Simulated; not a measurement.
```json
{"subject": "Gap series from Os(0001) / 4.0 Å vacuum / Os(0001)", "lattice_ang": [[2.7341, 0.0, 0.0], [-1.3671, 2.3678, 0.0], [0.0, 0.0, 65.5167]], "atoms": [["Os", 0.3333, 0.6667, 0.1068], ["Os", 0.6667, 0.3333, 0.1398], ["Os", 0.3333, 0.6667, 0.1728], ["Os", 0.6667, 0.3333, 0.2057], ["Os", 0.3333, 0.6667, 0.2387], ["Os", 0.6667, 0.3333, 0.2717], ["Os", 0.3333, 0.6667, 0.3046], ["Os", 0.6667, 0.3333, 0.3376], ["Os", 0.3333, 0.6667, 0.3706], ["Os", 0.6667, 0.3333, 0.4035], ["Os", 0.3333, 0.6667, 0.4365], ["Os", 0.6667, 0.3333, 0.4695], ["Os", 0.6667, 0.3333, 0.5305], ["Os", 0.3333, 0.6667, 0.5635], ["Os", 0.6667, 0.3333, 0.5965], ["Os", 0.3333, 0.6667, 0.6294], ["Os", 0.6667, 0.3333, 0.6624], ["Os", 0.3333, 0.6667, 0.6954], ["Os", 0.6667, 0.3333, 0.7283], ["Os", 0.3333, 0.6667, 0.7613], ["Os", 0.6667, 0.3333, 0.7943], ["Os", 0.3333, 0.6667, 0.8272], ["Os", 0.6667, 0.3333, 0.8602], ["Os", 0.3333, 0.6667, 0.8932]], "method": "plane-wave DFT, PBE, PAW files; density and current solved under bias between two reservoirs (Landauer), atoms on ideal sites; PAW set soft_1 (and 2 further levels or steps)", "program": "unnamed code", "settings_of_one_run": "cutoff 420 eV, 8×8×1 k-mesh, Fermi-Dirac occupations, smearing width 0.1 eV, left face Os(0001), right face Os(0001), gap 4 A, plane to plane, PAW set soft 1", "cost": "2 runs, 20 min in all on 4 threads of Arm Neoverse V1, shared host (the runs of this entry)", "notes": "The program’s warnings: xc potential rough in thin density. That is far under a work function; overlap of the surface potentials can’t be assumed to explain it, and resonant states of the two faces may carry the current. On every other k-point the current at 5.5 Å differs by up to 5.4 % (at 0.8 V), a sign, though no proof, that the mesh serves. Spin-orbit coupling is left out, which matters for Os.", "results": {"i_v_at_0p4_v_gap_4_a": "0.2114 G0 per cell", "i_v_at_0p4_v_gap_5p5_a": "0.02636 G0 per cell", "decay_constant_beta_between_the_two_widest_gaps": "1.39 Å⁻¹", "apparent_barrier_2beta_2_8m_from_the_widest_gaps": "1.84 eV"}}
```

[Logs are printed without paths, hosts, clocks, repeated set-up lines and the standing remarks that a program may print on its own settings, such as how far it seeks lower states.]

[Hosts, paths, dates, database ids (printed as entryN), source tags and the programs' standing remarks are cut or masked in the printed files.]
